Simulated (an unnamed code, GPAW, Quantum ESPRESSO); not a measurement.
# CsRb (Rb on 50 % of the Cs sites, one arrangement): unfolded bands, part 2 of 2

Aim: the bands of CsRb (Rb on 50 % of the Cs sites, one arrangement) unfolded onto the small cell's zone, to see what the second element does to them.

unnamed code, Quantum ESPRESSO 7.5 and GPAW 26.7.0; DFT, LDA, plane-wave PAW, default files, scalar-relativistic.

So far. Step 3 (Effective bands): The largest force component on a free atom is 0.017 eV/Å, so the atoms are at rest for these settings too. At the Fermi level the DOS is 14.82 states/eV a cell, and on the broadened curves Cs 6s holds 50 % of the total there.

The structure was built from a prototype and need not be the compound's stable phase.

## (5) The same cell in Quantum ESPRESSO

This step: DFT, LDA, plane waves, ultrasoft GBRV pseudopotentials, scalar-relativistic (Quantum ESPRESSO 7.5).

The main run's cell is run in Quantum ESPRESSO, with other potentials, to see which digits hang on the program.

File scf.in:

```
&control
  calculation = 'scf'
  prefix = 'pes'
  outdir = './tmp'
  pseudo_dir = './pp'
  tprnfor = .true.
  tstress = .true.
/
&system
  ibrav = 0
  nat = 16
  ntyp = 2
  ecutwfc = 40.0
  ecutrho = 200.0
  occupations = 'smearing'
  nbnd = 154
  smearing = 'fd'
  degauss = 0.00367
/
&electrons
  conv_thr = 9.6e-08
  mixing_beta = 0.5
  electron_maxstep = 120
/
ATOMIC_SPECIES
Rb 85.4678 rb_lda_v1.uspp.F.UPF
Cs 132.9055 cs_lda_v1.uspp.F.UPF
CELL_PARAMETERS angstrom
 -7.399251454 2.466417151 -9.042367893
 2.466417151 -7.399251454 -9.042367893
 -7.399251454 -7.399251454 9.042367893
ATOMIC_POSITIONS crystal
Rb 0.397068005 0.331868256 0.754484167
Rb 0.753917582 0.269030852 0.016062524
Cs -0.001505690 0.509700345 0.518918595
Cs 0.250332243 0.713153172 -0.051958752
Rb 0.495144212 0.006534751 0.512935094
Rb 0.849887675 0.906705216 0.766492660
Cs 0.134048602 0.095630730 0.236359650
Cs 0.619981733 0.669536313 0.244906180
Cs 0.347656867 0.661773239 0.509775105
Cs 0.738582796 0.509403336 0.768752020
Rb 0.004107089 0.715866013 0.201674712
Rb 0.253525834 0.013326602 0.772181297
Cs 0.504451967 0.266968347 0.261958970
Cs 0.899554627 0.063656403 0.493196262
Rb 0.128089901 0.355119742 -0.006208682
Rb 0.625156560 0.911726683 0.000470197
K_POINTS automatic
4 4 4 0 0 0
```

Run with:

```console
OMP_NUM_THREADS=1 mpirun -n 4 pw.x -nk 4 -in scf.in > scf.out
```

Hardware: 4 MPI ranks of Arm Neoverse V2, shared host.

Residual by cycle:

cycle, log10 residual and a bar from the least value:
```
        1        1.5 ##########################
        2        1.9 ##############################
        3        0.6 ###################
        4        0.0 ##############
        5       -0.8 #######
        6       -1.7
```

The run was cut off at its time limit.

After 6 cycles the residual stands at 0.022.

## (6) The same cell in GPAW

This step: DFT, LDA, PAW datasets of GPAW, plane waves, scalar-relativistic (GPAW 26.7.0).

GPAW, with its own PAW datasets and plane waves, is a further check on the main run's cell.

File run.py:

```python
import json
import numpy as np
from ase import Atoms
from ase.parallel import paropen
from gpaw import GPAW, PW, FermiDirac, Mixer, MixerDif, setup_paths

atoms = Atoms(['Rb', 'Rb', 'Cs', 'Cs', 'Rb', 'Rb', 'Cs', 'Cs', 'Cs', 'Cs', 'Rb', 'Rb', 'Cs', 'Cs', 'Rb', 'Rb'],
              cell=[[-7.399251, 2.466417, -9.042368], [2.466417, -7.399251, -9.042368], [-7.399251, -7.399251, 9.042368]],
              scaled_positions=[[0.397068, 0.331868, 0.754484], [0.753918, 0.269031, 0.016063], [-0.001506, 0.5097, 0.518919], [0.250332, 0.713153, -0.051959], [0.495144, 0.006535, 0.512935], [0.849888, 0.906705, 0.766493], [0.134049, 0.095631, 0.23636], [0.619982, 0.669536, 0.244906], [0.347657, 0.661773, 0.509775], [0.738583, 0.509403, 0.768752], [0.004107, 0.715866, 0.201675], [0.253526, 0.013327, 0.772181], [0.504452, 0.266968, 0.261959], [0.899555, 0.063656, 0.493196], [0.12809, 0.35512, -0.006209], [0.625157, 0.911727, 0.00047]],
              pbc=(True, True, True))
params = dict(mode=PW(420),
              xc='LDA',
              kpts={'size': (4, 4, 4), 'gamma': True},
              occupations=FermiDirac(0.05),
              nbands=-82,
              maxiter=200,
              txt='gs.txt')
atoms.calc = calc = GPAW(**params)
atoms.get_potential_energy()
ef = calc.get_fermi_level()
nk, ns = len(calc.get_ibz_k_points()), calc.get_number_of_spins()
out = dict(free=atoms.get_potential_energy(force_consistent=True), ef=ef, nel=calc.get_number_of_electrons(), cell=atoms.cell[:], frac=atoms.get_scaled_positions(wrap=False),
           eig=[[calc.get_eigenvalues(k, s) for k in range(nk)] for s in range(ns)], forces=atoms.get_forces(apply_constraint=False))
out['site_potential'] = calc.get_atomic_electrostatic_potentials()
dos = calc.dos(shift_fermi_level=False)
e = ef + np.arange(-30, 12, 0.05)
out['e'], out['dos'] = e - ef, dos.raw_dos(e, width=0.1)
kpts = [[0.0, 0.0, 0.0], [-0.041667, -0.041667, -0.125], [-0.083333, -0.083333, -0.25], [-0.125, -0.125, -0.375], ..., [-0.1942, -0.2686, -0.1942]]  # list cut here
bands = calc.fixed_density(kpts=kpts, symmetry='off', txt='bands.txt', convergence={'bands': -20})
out['band_e'] = [[bands.get_eigenvalues(k, s) for k in range(len(kpts))] for s in range(ns)]
bands.write('bands.gpw', mode='all')
with paropen('out.json', 'w') as f:
    json.dump(out, f, default=lambda a: a.tolist())
```

Run with:

```console
OMP_NUM_THREADS=1 mpirun -n 4 gpaw python run.py > run.log
```

The run was cut off at its time limit.

## (7) What came out

| Property | Result |
| --- | --- |
| least gap of the main run, on its meshes and path | under 0.05 eV or none |
| weight of the stored levels near the edges (6 eV each way at most) held by levels of under half a state | 80 %, in 37.7 levels a point |
| strongest listed peak within 13 eV of the zero, at 1486.7 eV | 10.7 eV binding, mostly Cs 5p |
| strongest listed peak within 13 eV of the zero, at 21.2 eV | 10.7 eV binding, mostly Cs 5p |

In CsRb (Rb on 50 % of the Cs sites, one arrangement), 9 % of the unfolded weight of the stored levels near the edges (6 eV each way at most) lies in levels of weight 0.8 or more, which follow one band of the small cell, and 80 % in levels under 0.5 (counting the strongest levels, 40 or so a point); close or degenerate levels can share a band's weight without a visible splitting, and the cell has no clear gap on its mesh. At 21.2 eV the valence spectrum has its highest listed peak within 10.8 eV at 10.7 eV (Cs 5p). At 1486.7 eV the valence spectrum has its highest listed peak within 13 eV at 10.7 eV (Cs 5p), and the deeper Rb 4p line at 13.1 eV is higher still (without the spin–orbit splitting that a measurement shows). The shell named is the one with most of the intensity, cross sections included, not always the one with most states there. In the main run, from 1486.7 eV towards hard X-rays the Cs 5s share grows by 8 points, as its cross section falls more slowly with photon energy than those of the shells it gains on. Spin–orbit coupling is left out, which matters for the heavy atoms here. Point labels of the unfolded spectra are those of the small cell's ideal zone; band tables of other cells use their own zones, and a strained cell shifts the points a little. One cell of 16 atoms and one direction of each star were sampled; over many such cells the split levels would merge into broadened bands.

[Logs are printed without paths, hosts, clocks, repeated set-up lines and the standing remarks that a program may print on its own settings, such as how far it seeks lower states.]

[Hosts, paths, dates, database ids (printed as entryN), source tags and the programs' standing remarks are cut or masked in the printed files.]

[Maps of the electrostatic potential energy from the unnamed code leave out the sawtooth potential of an applied field or a dipole correction, so their vacuum need not be flat; work functions include it.]
